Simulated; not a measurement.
**What other settings do to the phonons of (CdO)1(HfN)2 [001] superlattice, started as rocksalt type**

Which inputs matter for the phonons of (CdO)1(HfN)2 [001] superlattice, started as rocksalt type, and which break the run?

Method: DFT LDA, scalar-relativistic, plane waves, PAW.

The structure was built from a prototype and need not be the compound's stable phase.

## (1) The starting structure

It takes space group I4/mmm (No. 139, tetragonal). Conventional cell: a = 3.170 Å, b = 3.170 Å, c = 13.957 Å, α = 90.00°, β = 90.00°, γ = 90.00°. Nearest to Cd lie 4 O at 2.24 Å and 2 N at 2.35 Å. Hf has 5 N at 2.22 to 2.24 Å and 1 O at 2.41 Å nearest. Nearest to N lie 5 Hf at 2.22 to 2.24 Å and 1 Cd at 2.35 Å. Nearest to O lie 4 Cd at 2.24 Å and 2 Hf at 2.41 Å. Farther neighbours and most contacts between anions are not listed.

## (2) Linear response at the zone centre

The cell comes from relaxations at this level that are not shown. The zone centre is the only wavevector solved here; it holds the modes that light can see, as far as symmetry allows. No field response is asked, since the mesh shows no gap.

File input.yaml:

```yaml
crystal:
  lattice:
    - [2.241213448, 2.241213448, 0.0]
    - [-2.241213448, 2.241213448, 0.0]
    - [2.241213448, 0.0, 6.9784694909]
  atoms:
    - { symbol: Cd, position: [0.0, 0.0, 0.0] }
    - { symbol: Hf, position: [0.32736112, 0.67263888, 0.3452777599] }
    - { symbol: Hf, position: [0.67263888, 0.32736112, 0.6547222401] }
    - { symbol: "N", position: [0.8314756613, 0.1685243387, 0.3370486774] }
    - { symbol: "N", position: [0.1685243387, 0.8314756613, 0.6629513226] }
    - { symbol: O, position: [0.5, 0.5, 0.0] }
kpoints:
  mp_grid: { grid: [12, 12, 12] }
hamiltonian:
  xc: lda
scf:
  occupations: { method: methfessel_paxton, width: 0.2 }
output:
  eigenvalues: true
phonons:
  method: dfpt
```

Started as:

```bash
$ dft run input.yaml --threads 8 --pin off --max-ram 14336MiB --backend cpu --events-out ev --progress --plain --runs-dir out
```

Numbers of over 12 decimals in the logs are rounded to 6 here.

The log of the run:

```text
Warning: crystal.symmetry: narrowed to the stabiliser of the run's FFT grids — unitary ops 16 → 4. A phonons.method: dfpt run fills in the rows of the dynamical matrix that it does not solve by its symmetry operations, which is exact only for operations that map its FFT grids onto themselves: filled in by any other, the frequencies could depend on the order in which like atoms are typed, or, by more than the grids' own error, on where the crystal sits among the grids' points. Excluded: 12 operations. The run can therefore solve more perturbations, solve them on more k-points, or both, and cost more. [rest of the remark cut]
Engine: dft, aarch64-unknown-linux-gnu
Pseudopotentials: kind: paw
Pseudopotential: Cd, paw, valence charge 20, recommended cutoff 420 eV (normal), Cd.paw
Pseudopotential: Hf, paw, valence charge 26, recommended cutoff 420 eV (normal), Hf.paw
Pseudopotential: N, paw, valence charge 5, recommended cutoff 420 eV (normal), N.paw
Pseudopotential: O, paw, valence charge 6, recommended cutoff 420 eV (normal), O.paw
Functional definition: SPW92
  exchange = slater_x
  correlation = pw_c
Crystal: 6 atoms, lattice volume = 70.106 Å³
Basis set: ecut = 420 eV, 1395 PW (Γ), exchange–correlation on 48×48×100 points (8 copies of the dense FFT grid, shifted against one another)
Bands: 53, of which v1, the nominal top of the filled ones, is band 44 counted from 1 (43 counted from 0)
Symmetry: 16 space group operations
k-points: 476 of 1728 (irreducible under 2 space group operations, time reversal used)
Non-local potential: Cd, projectors of the file, l = 0: 3, l = 1: 2, l = 2: 2, l = 3: 1
Non-local potential: Hf, projectors of the file, l = 0: 3, l = 1: 2, l = 2: 2, l = 3: 3
Non-local potential: N, projectors of the file, l = 0: 2, l = 1: 2, l = 2: 1
Non-local potential: O, projectors of the file, l = 0: 2, l = 1: 2, l = 2: 1
PAW form: soft (Blöchl's): semilocal exchange-correlation on the pseudo side does not see the compensation charge
PAW frozen core: Cd, regenerated for the run's functional, and the local potential with it (the file was generated under x = pbe(κ = 0.804, μ = 0.219515), c = pbe(β = 0.066725))
PAW frozen core: Hf, regenerated for the run's functional, and the local potential with it (the file was generated under x = pbe(κ = 0.804, μ = 0.219515), c = pbe(β = 0.066725))
PAW frozen core: N, regenerated for the run's functional, and the local potential with it (the file was generated under x = pbe(κ = 0.804, μ = 0.219515), c = pbe(β = 0.066725))
PAW frozen core: O, regenerated for the run's functional, and the local potential with it (the file was generated under x = pbe(κ = 0.804, μ = 0.219515), c = pbe(β = 0.066725))
PAW one-centre angular grid: Cd, 590 points (default); XC on 64 Gauss nodes
PAW one-centre angular grid: Hf, 590 points (default); XC on 64 Gauss nodes
PAW one-centre angular grid: N, 110 points (default); XC on 64 Gauss nodes
PAW one-centre angular grid: O, 110 points (default); XC on 64 Gauss nodes
Initial density: superposition of atomic densities (neutral atoms: chi_scale 0, normalization atom), corrected by the library's trained network
Initial wavefunctions: pseudopotential atomic-orbital guess
Functional: x = slater, c = lda
SCF iter   1: F=—  HF=-40381.197074 eV  |F-HF|=—  |Δ(HF+E_count)|=         —  Δρ=1.37e-2  dr2=1.58e-1  ethr=1.77e-3  ⟨swp⟩=5.1  Hψ=74985  notcnv=0  defer=6
preconditioner: auto → Kerker (q_TF=auto, 2.834 Å⁻¹)  [metal: Δε(μ)=0.084 eV  Ē_g=16.883 eV  σ=0.200 eV  W_gap=0.34  n_scr=26 (ndim 8)  ℏωp=38.7 eV  f_vac=0.000  D(μ)=1.40/eV (n_scr^D=4)]
SCF iter   2: F=—  HF=-40381.166308 eV  |F-HF|=—  |Δ(HF+E_count)|=   3.08e-2  S|Δr|=    0.00e0  Δρ=4.63e-3  dr2=2.26e-2  ethr=1.80e-4  ⟨swp⟩=2.0  Hψ=43555  notcnv=0  defer=7
SCF iter   3: F=—  HF=-40381.162883 eV  |F-HF|=—  |Δ(HF+E_count)|=   3.43e-3  S|Δr|=    0.00e0  Δρ=2.24e-3  dr2=1.09e-2  ethr=2.56e-5  ⟨swp⟩=2.1  Hψ=38036  notcnv=0  defer=9
SCF iter   4: F=—  HF=-40381.161189 eV  |F-HF|=—  |Δ(HF+E_count)|=   1.69e-3  S|Δr|=    0.00e0  Δρ=8.81e-4  dr2=3.31e-3  ethr=1.24e-5  ⟨swp⟩=1.9  Hψ=28465  notcnv=0  defer=9
SCF iter   5: F=—  HF=-40381.160520 eV  |F-HF|=—  |Δ(HF+E_count)|=   6.69e-4  S|Δr|=    0.00e0  Δρ=6.06e-4  dr2=8.83e-4  ethr=3.77e-6  ⟨swp⟩=2.0  Hψ=36235  notcnv=0  defer=9
SCF iter   6: F=—  HF=-40381.160274 eV  |F-HF|=—  |Δ(HF+E_count)|=   2.46e-4  S|Δr|=    0.00e0  Δρ=3.66e-4  dr2=2.12e-4  ethr=1.00e-6  ⟨swp⟩=2.0  Hψ=38435  notcnv=0  defer=8
SCF iter   7: F=—  HF=-40381.160226 eV  |F-HF|=—  |Δ(HF+E_count)|=   4.80e-5  S|Δr|=    0.00e0  Δρ=1.07e-4  dr2=7.28e-6  ethr=2.41e-7  ⟨swp⟩=2.0  Hψ=28670  notcnv=0  defer=8
SCF iter   8: F=—  HF=-40381.160231 eV  |F-HF|=—  |Δ(HF+E_count)|=   5.17e-6  S|Δr|=    0.00e0  Δρ=4.06e-5  dr2=1.12e-6  ethr=8.27e-9  ⟨swp⟩=2.2  Hψ=40677  notcnv=0  defer=8
SCF iter   9: F=—  HF=-40381.160231 eV  |F-HF|=—  |Δ(HF+E_count)|=   1.23e-7  S|Δr|=    0.00e0  Δρ=9.37e-6  dr2=5.35e-8  ethr=1.27e-9  ⟨swp⟩=2.2  Hψ=42721  notcnv=0  defer=8
SCF iter  10: F=—  HF=-40381.160231 eV  |F-HF|=—  |Δ(HF+E_count)|=   1.13e-8  S|Δr|=    0.00e0  Δρ=3.62e-6  dr2=7.60e-9  ethr=6.08e-11  ⟨swp⟩=2.0  Hψ=42148  notcnv=0  defer=8
SCF iter  11: F=—  HF=-40381.160231 eV  |F-HF|=—  |Δ(HF+E_count)|=   1.98e-9  S|Δr|=    0.00e0  Δρ=1.57e-6  dr2=1.35e-9  ethr=8.64e-12  ⟨swp⟩=2.0  Hψ=40845  notcnv=0  defer=8
SCF iter  12: F=—  HF=-40381.160231 eV  |F-HF|=—  |Δ(HF+E_count)|=  1.96e-10  S|Δr|=    0.00e0  Δρ=5.20e-7  dr2=1.92e-10  ethr=1.54e-12  ⟨swp⟩=2.0  Hψ=44858  notcnv=0  defer=8
SCF iter  13: F=—  HF=-40381.160231 eV  |F-HF|=—  |Δ(HF+E_count)|=  5.82e-11  S|Δr|=    0.00e0  Δρ=2.37e-7  dr2=3.79e-11  ethr=1.00e-12  ⟨swp⟩=2.0  Hψ=31001  notcnv=0  defer=8
SCF iter  14: F=-40381.160231 eV  HF=-40381.160231 eV  |F-HF|=7.28e-12  |Δ(HF+E_count)|=  2.18e-11  S|Δr|=    0.00e0  Δρ=5.28e-8  dr2=2.52e-12  ethr=1.00e-12  ⟨swp⟩=10.3  Hψ=122466  notcnv=0
SCF 1 converged in 14 iterations: F = -40381.160231 eV  dr2 = 2.52e-12
  greatest PAW one-centre occupation: 1.000 electrons in one spin orbital (limit 2), on the Cd atom at site 0 (counted from 0), in its partial waves of l = 0
DFPT response loops at Γ: preconditioner auto → Kerker (q_TF=auto, 2.834 Å⁻¹) (partly filled bands, converged f_vac=0.000); β = 1.00, the filter's whole step (`scf.mixing.beta` (0.50) is not read by the response loops under this deck's `scf.mixing.preconditioner`; to damp them name `kerker` or `kerker_dos`, under which they read `scf.mixing.beta`, and type it under 1.00, their step now; both keys bind the ground state too); Broyden in place of MSR1
SCF converged after 14 iterations
Stability not checked: this state was not tested for a lower state beside it, because cold or Methfessel-Paxton smearing, or corrected tetrahedra, fill the levels in a way that the test cannot read (fill_not_monotonic; see scf.lower_state_search)
Free energy (F): -40381.160231 eV
Harris-Foulkes:  -40381.160231 eV  (|F-HF|=7.28e-12)
Internal energy: -40381.160916 eV  (E = F + TS)
E sigma→0 (E₀):  -40381.160402 eV
Entropy (-TS):   0.000685 eV (0.114 meV/atom)
Fermi energy:    21.109958 eV
--- Per-component energies (eV) ---
  E_band       = -7.020584
  E_kinetic    = 1795.837484
  E_local      = -12760.612410  (includes V_loc(G=0)·N_el)
  E_nonlocal   = -2277.771022
  E_hartree    = 6015.137652
  E_xc         = -965.861021
  E_vxc        = -1005.003399  (∫ρ·V_xc dr)
  E_paw        = -17703.318524  (= ΣΔE_a)
  E_vpaw       = 2210.250786  (= ΣTr[D̂ρ^β])
  E_aug_tail   = 0.002634  (compensation charges beyond the density's cutoff)
  E_ewald      = -14490.513774
  E_core_change = 5.938064  (= ΣΔE_core)
  E_smearing   = 0.000685  (= −TS)
  E_closure    = 0.000000  (closes the sum)
  Σ components = -40381.160231   (vs F -40381.160231, Δ=0.00e0)
--- Band table (eV; the first three rows and the last of 476) ---
  k-point 0: bands = [... 40 lower, 17.8834, 17.8872, 18.1762, 18.1762, 19.8696, 20.0876, 22.1908, 22.1908, ... 5 higher]
  k-point 1: bands = [... 40 lower, 17.8790, 17.8893, 18.1792, 18.1792, 19.8666, 20.2443, 22.1994, 22.1994, ... 5 higher]
  k-point 2: bands = [... 40 lower, 17.8673, 17.8951, 18.1871, 18.1871, 19.8584, 20.6213, 22.2233, 22.2233, ... 5 higher]
  k-point 475: bands = [... 40 lower, 16.8177, 17.1454, 17.2218, 19.3295, 19.6068, 23.5314, 23.7033, 24.0235, ... 5 higher]
--- Phonons (Γ-DFPT): 12 representative perturbations + reference, on 476 of 1728 k-points (Σ response iterations 45) ---
  ASR residual: 5.223e-5 → 0.000e0 eV/Å²; symmetrization residual: 1.083e-5 eV/Å²
  The last average, over the group as it would stand without the narrowing to the FFT grids, took up to 1.087e-5 eV/Å² of the zone centre's force constants
  ASR residual per site (eV/Å²): 3.98e-5 3.38e-5 3.38e-5 1.06e-5 1.06e-5 5.22e-5
  Γ frequencies (cm⁻¹): 0.00 0.00 0.00 82.45 82.45 120.91 120.91 125.93 164.20 172.59 393.91 408.25 408.25 462.68 462.68 466.48 466.48 530.25
  non-analytic LO–TO correction: not included (Born effective charges unavailable; polar crystals: no LO–TO splitting at Γ)
```

Wall time 6.3 min (8 threads of Arm Neoverse V2, shared host); peak memory 5.4 GiB; 46 min of CPU time.

Numbers from this step:

| Item | Value |
| --- | --- |
| volume per atom | 11.68 Å³ |
| gap on the k-mesh | 0 eV |
| sum-rule residual before enforcement | 5.22e-5 eV/Å² |
| point group | 4/mmm |
| highest optical mode at the zone centre (no LO-TO term) | 530.2 cm⁻¹ |
| lowest optical zone-centre mode | 82.45 cm⁻¹ |

Patterns of degenerate modes are one choice out of their space. Modes at Γ, with each element's share of the kinetic energy:

```tsv
mode	frequency (cm⁻¹)	symmetry	Cd %	Hf %	N %	O %
1	0.0	acoustic	22	70	5	3
2	0.0	acoustic	22	70	5	3
3	0.0	acoustic	22	70	5	3
4	82.5	Eu	69	23	2	6
5	82.5	Eu	69	23	2	6
6	120.9	Eg	0	95	5	0
7	120.9	Eg	0	95	5	0
8	125.9	A2u	43	3	2	51
9	164.2	A1g	0	98	2	0
10	172.6	A2u	34	24	1	41
11	393.9	A1g	0	2	98	0
12	408.2	Eu	9	0	0	91
13	408.2	Eu	9	0	0	91
14	462.7	Eg	0	5	95	0
15	462.7	Eg	0	5	95	0
16	466.5	Eu	0	8	92	0
17	466.5	Eu	0	8	92	0
18	530.2	A2u	1	3	91	5
```

Displacements in mode 4 (82.5 cm⁻¹), the largest set to 1:
```
Cd1  0.00  1.00  0.00
Hf2  0.00 -0.32  0.00
Hf3  0.00 -0.32  0.00
N4   0.00 -0.37  0.00
N5   0.00 -0.37  0.00
O6   0.00  0.77  0.00
```

Displacements in mode 13 (408.2 cm⁻¹), the largest set to 1:
```
Cd1  0.00 -0.12  0.00
Hf2  0.00 -0.01  0.00
Hf3  0.00 -0.01  0.00
N4   0.00  0.05  0.00
N5   0.00  0.05  0.00
O6   0.00  1.00  0.00
```

Before it was imposed, the acoustic sum rule was missed by 5.2e-5 eV/Å². Small misses are needed for a sound result but don't prove that mesh and cutoff are converged. The lowest optical mode is real, 82.5 cm⁻¹.

## (3) Test: a path without a q mesh

The change under test: a path without a q mesh. Against the base run the input also has a cap on SCF iterations.

input.yaml: that of step 2 with these lines changed.

```diff
@@ -18,2 +18,3 @@
   occupations: { method: methfessel_paxton, width: 0.2 }
+  max_iter: 60
 output:
@@ -22 +23,2 @@
   method: dfpt
+  qpath: { path: [[0, 0, 0], [0.5, 0, 0]], npoints: 10 }
```

The log of the run:

```text
Error: invalid value for `phonons.qpath`: set with method: dfpt but no qmesh — the dispersion is interpolated from the force constants that qmesh's solves give; without qmesh the run has at most the zone centre's force constants, and it interpolates nothing from them; set qmesh ([4, 4, 4], say), the mesh of wave vectors that is solved, alongside qpath
```

Run time: 0.02 s. Hardware: 8 threads; peak memory 0.031 GiB.

The program refused the input before any cycle.

The program's message: “Error: invalid value for `phonons.qpath`: set with method: dfpt but no qmesh — the dispersion is interpolated from the force constants that qmesh's solves give; without qmesh the run has at most the z …”

The fault put into the input: a path without a q mesh.

## (4) Test: shifted k mesh

The change under test: shifted k mesh. A shifted mesh samples other points and can lower the symmetry. Against the base run the input also has a 2×2×2 q mesh.

input.yaml, the sections that differ from step 3:

```yaml
kpoints:
  mp_grid: { grid: [12, 12, 12], shift: [0.5, 0.5, 0.5] }
scf:
  occupations: { method: methfessel_paxton, width: 0.2 }
phonons:
  method: dfpt
  qmesh: [2, 2, 2]
  temperatures: { t_max: 1000, t_step: 50 }
  qpath:
    path:
      - [[0.0, 0.0, 0.0], [0.5, 0.5, 0.0], [0.5, 0.5, 0.25], [0.5, 0.0, 0.5], [0.0, 0.0, 0.0], [0.0, 0.0, 0.5], [0.47421388, 0.0, 0.73710694]]
      - [[0.52578612, 0.0, 0.26289306], [0.0, 0.0, 0.0]]
      - [[0.5, 0.5, 0.0], [0.52578612, 0.47421388, 0.02578612]]
      - [[0.47421388, 0.47421388, 0.5], [0.0, 0.0, 0.5]]
    npoints: 10
# crystal, hamiltonian, output: as in step 3
```

The log of the run:

```text
Warning: crystal.symmetry: narrowed to the stabiliser of the k-point mesh — unitary ops 16 → 8; excluded 8 operations that carry a point of the 12×12×12 mesh (shift [0.5, 0.5, 0.5]) off the mesh (the run samples exactly the mesh kpoints.mp_grid names, as under crystal.symmetry.detect: false, and its converged state has the mesh's symmetry, not the crystal's; ε∞, the Born charges and the force constants of a linear response (`dielectric:` by the response, `phonons.method: dfpt`) are averaged over those of the crystal's operations that the state keeps within a tolerance, where `mesh_tensors`, `unaveraged_element` or `gamma_mean_max_change_ev_ang2` stands beside them; [rest of the remark cut]
Warning: phonons: the dynamical matrix that this run interpolates holds no multipole term above the dipole-dipole one, and a site of this crystal is no centre of inversion, so its interpolated transverse optical and acoustic branches and sound speeds can stay off near Gamma, and the density of states and the thermodynamics with them. What a run solves at a wave vector of phonons.qpoints, Gamma apart, where the deck admits one, is free of this, and under fd what a larger phonons.supercell samples
Warning: crystal.symmetry: narrowed to the stabiliser of the run's FFT grids — unitary ops 8 → 4. A phonons.method: dfpt run fills in the rows of the dynamical matrix that it does not solve by its symmetry operations, which is exact only for operations that map its FFT grids onto themselves: filled in by any other, the frequencies could depend on the order in which like atoms are typed, or, by more than the grids' own error, on where the crystal sits among the grids' points. Excluded: 4 operations. The run can therefore solve more perturbations, solve them on more k-points, or both, and cost more. [rest of the remark cut]
[... 9 set-up lines as in the run before ...]
Crystal: 6 atoms, lattice volume = 70.106 Å³
Basis set: ecut = 420 eV, 1395 PW (Γ), exchange–correlation on 48×48×100 points (8 copies of the dense FFT grid, shifted against one another)
Bands: 53, of which v1, the nominal top of the filled ones, is band 44 counted from 1 (43 counted from 0)
Symmetry: 8 space group operations
k-points: 468 of 1728 (irreducible under 4 space group operations)
[... 2 set-up lines as in the run before ...]
[...]
[... 3 set-up lines as in the run before ...]
SCF iter   1: F=—  HF=-40381.203752 eV  |F-HF|=—  |Δ(HF+E_count)|=         —  Δρ=1.35e-2  dr2=1.41e-1  ethr=1.77e-3  ⟨swp⟩=5.1  Hψ=73524  notcnv=0  defer=4
preconditioner: auto → Kerker (q_TF=auto, 2.834 Å⁻¹)  [metal: Δε(μ)=0.028 eV  Ē_g=16.881 eV  σ=0.200 eV  W_gap=0.12  n_scr=26 (ndim 8)  ℏωp=38.7 eV  f_vac=0.000  D(μ)=1.45/eV (n_scr^D=4)]
SCF iter   2: F=—  HF=-40381.174735 eV  |F-HF|=—  |Δ(HF+E_count)|=   2.90e-2  S|Δr|=    0.00e0  Δρ=4.62e-3  dr2=1.72e-2  ethr=1.61e-4  ⟨swp⟩=2.0  Hψ=42811  notcnv=0  defer=5
SCF iter   3: F=—  HF=-40381.171857 eV  |F-HF|=—  |Δ(HF+E_count)|=   2.88e-3  S|Δr|=    0.00e0  Δρ=2.18e-3  dr2=7.49e-3  ethr=1.96e-5  ⟨swp⟩=2.5  Hψ=42487  notcnv=0  defer=5
SCF iter   4: F=—  HF=-40381.170677 eV  |F-HF|=—  |Δ(HF+E_count)|=   1.18e-3  S|Δr|=    0.00e0  Δρ=7.95e-4  dr2=2.19e-3  ethr=8.51e-6  ⟨swp⟩=2.5  Hψ=36161  notcnv=0  defer=10
SCF iter   5: F=—  HF=-40381.170233 eV  |F-HF|=—  |Δ(HF+E_count)|=   4.43e-4  S|Δr|=    0.00e0  Δρ=4.85e-4  dr2=7.01e-4  ethr=2.49e-6  ⟨swp⟩=2.0  Hψ=34900  notcnv=0  defer=10
SCF iter   6: F=—  HF=-40381.170062 eV  |F-HF|=—  |Δ(HF+E_count)|=   1.72e-4  S|Δr|=    0.00e0  Δρ=3.17e-4  dr2=2.03e-4  ethr=7.96e-7  ⟨swp⟩=2.0  Hψ=37647  notcnv=0  defer=10
SCF iter   7: F=—  HF=-40381.170012 eV  |F-HF|=—  |Δ(HF+E_count)|=   4.98e-5  S|Δr|=    0.00e0  Δρ=1.11e-4  dr2=9.86e-6  ethr=2.31e-7  ⟨swp⟩=2.0  Hψ=28280  notcnv=0  defer=10
SCF iter   8: F=—  HF=-40381.170017 eV  |F-HF|=—  |Δ(HF+E_count)|=   5.05e-6  S|Δr|=    0.00e0  Δρ=4.47e-5  dr2=1.66e-6  ethr=1.12e-8  ⟨swp⟩=2.0  Hψ=38428  notcnv=0  defer=10
SCF iter   9: F=—  HF=-40381.170013 eV  |F-HF|=—  |Δ(HF+E_count)|=   3.98e-6  S|Δr|=    0.00e0  Δρ=9.71e-6  dr2=6.78e-8  ethr=1.88e-9  ⟨swp⟩=2.8  Hψ=45829  notcnv=0  defer=9
SCF iter  10: F=—  HF=-40381.170013 eV  |F-HF|=—  |Δ(HF+E_count)|=   1.20e-8  S|Δr|=    0.00e0  Δρ=4.53e-6  dr2=1.22e-8  ethr=7.70e-11  ⟨swp⟩=2.0  Hψ=42601  notcnv=0  defer=9
[...]
SCF 1 converged in 15 iterations: F = -40381.170013 eV  dr2 = 3.27e-12
[...]
Symmetry: 4 space group operations
k-points: 476 of 1728
[...]
SCF 2 converged in 12 iterations: F = -40381.160231 eV  dr2 = 1.10e-12
phonons: the bands overlap, so this run is a metal and interpolates without the dipole-dipole term. If the crystal is really an insulator or semiconductor, its LO-TO splitting is missing
NSCF: frozen V_eff on 273 k-points
NSCF: frozen V_eff on 468 k-points
DFPT response loops at q = (0, 0, 0) (fractional): preconditioner auto → Kerker (q_TF=auto, 2.834 Å⁻¹) (partly filled bands, converged f_vac=0.000); β = 1.00, the filter's whole step (`scf.mixing.beta` (0.50) is not read by the response loops under this deck's `scf.mixing.preconditioner`; to damp them name `kerker` or `kerker_dos`, under which they read `scf.mixing.beta`, and type it under 1.00, their step now; both keys bind the ground state too); Broyden in place of MSR1
NSCF: frozen V_eff on 936 k-points
DFPT response loops at q = (0, 0, -0.5) (fractional): mixed as the last ones told, above
NSCF: frozen V_eff on 1728 k-points
DFPT response loops at q = (0, -0.5, 0) (fractional): mixed as the last ones told, above
NSCF: frozen V_eff on 1728 k-points
DFPT response loops at q = (0, -0.5, -0.5) (fractional): mixed as the last ones told, above
```

Wall time 29 min (8 threads); peak memory 7.9 GiB.

The run was cut off at the time limit after its SCF cycle had converged; no result of it is taken.

The program's message: “Warning: rende”

## (5) Results

```json
{
 "highest optical mode at the zone centre (no LO-TO term), base": "530 cm⁻¹",
 "lowest optical zone-centre mode, base": "82.5 cm⁻¹"
}
```

**Reading.** With a path without a q mesh the run was refused at the start: a path without a q mesh. With shifted k mesh the run was stopped at its time limit after 1732 s, which says nothing on the setting. With no gap, or one that is small against the smearing, the frequencies hang on the k mesh and the smearing, most of all near Kohn anomalies. Spin-orbit coupling is left out, which can matter for the heavy elements here. The starting cell was built on a prototype and not taken from a measurement, so the phase need not exist. These are harmonic frequencies at zero temperature: anharmonic shifts, linewidths and thermal expansion are left out.

[Logs are printed without paths, hosts, clocks, repeated set-up lines and the standing remarks that a program may print on its own settings, such as how far it seeks lower states.]

[Hosts, paths, dates, database ids (printed as entryN), source tags and the programs' standing remarks are cut or masked in the printed files.]
